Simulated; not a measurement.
Computed results, one entry a study.

```
MgI2 monolayer (1T): phonons and vibrational spectra
1.0
     4.20636    0.00000    0.00000
    -2.10318    3.64281    0.00000
     0.00000    0.00000   30.40000
Mg I
1 2
Direct
  0.00000 0.00000 0.32895
  0.33333 0.66667 0.38399
  0.66667 0.33333 0.27391
# method: DFT PBE, scalar-relativistic, plane waves, PAW; PAW set soft_1
# program: unnamed code
# settings of one run: cutoff 420 eV, 6×6×1 k-mesh, 3×3×1 q-mesh, fixed occupations, PAW set soft 1
# cost: 2 runs, 18 min in all on 4 threads of Arm Neoverse V1, shared host (the runs of this entry)
# notes: Values taken over the cell’s volume include its vacuum. The program’s warnings: phonon interpolation lacks quadrupole term, symmetry narrowed by fft grid and vibrations at or below zero. In a sheet or slab the interpolated bending branch near Γ is rough, since the rotational sum rule isn’t imposed. Spin-orbit coupling is left out, which can matter for the heavy elements here. The starting cell was built on a prototype and not taken from a measurement. These are harmonic frequencies at zero temperature: anharmonic shifts, linewidths and thermal expansion are left out.
# space group (within 0.01 Å): P-3m1
# area per atom: 5.11 Å²
# gap on the k-mesh: 3.66 eV
# highest optical mode at the zone centre (no LO-TO term): 277 cm⁻¹
# lowest optical zone-centre mode: 58.5 cm⁻¹
# largest Born charge (third of the trace): 1.82 e
# lowest mode on the q mesh (acoustic modes at Γ apart): 38.7 cm⁻¹
# highest frequency on the path or at a solved wavevector: 278 cm⁻¹
# imaginary modes on the 3×3×1 q mesh: none
```

[Logs are printed without paths, hosts, clocks, repeated set-up lines and the standing remarks that a program may print on its own settings, such as how far it seeks lower states.]

[Hosts, paths, dates, database ids (printed as entryN), source tags and the programs' standing remarks are cut or masked in the printed files.]
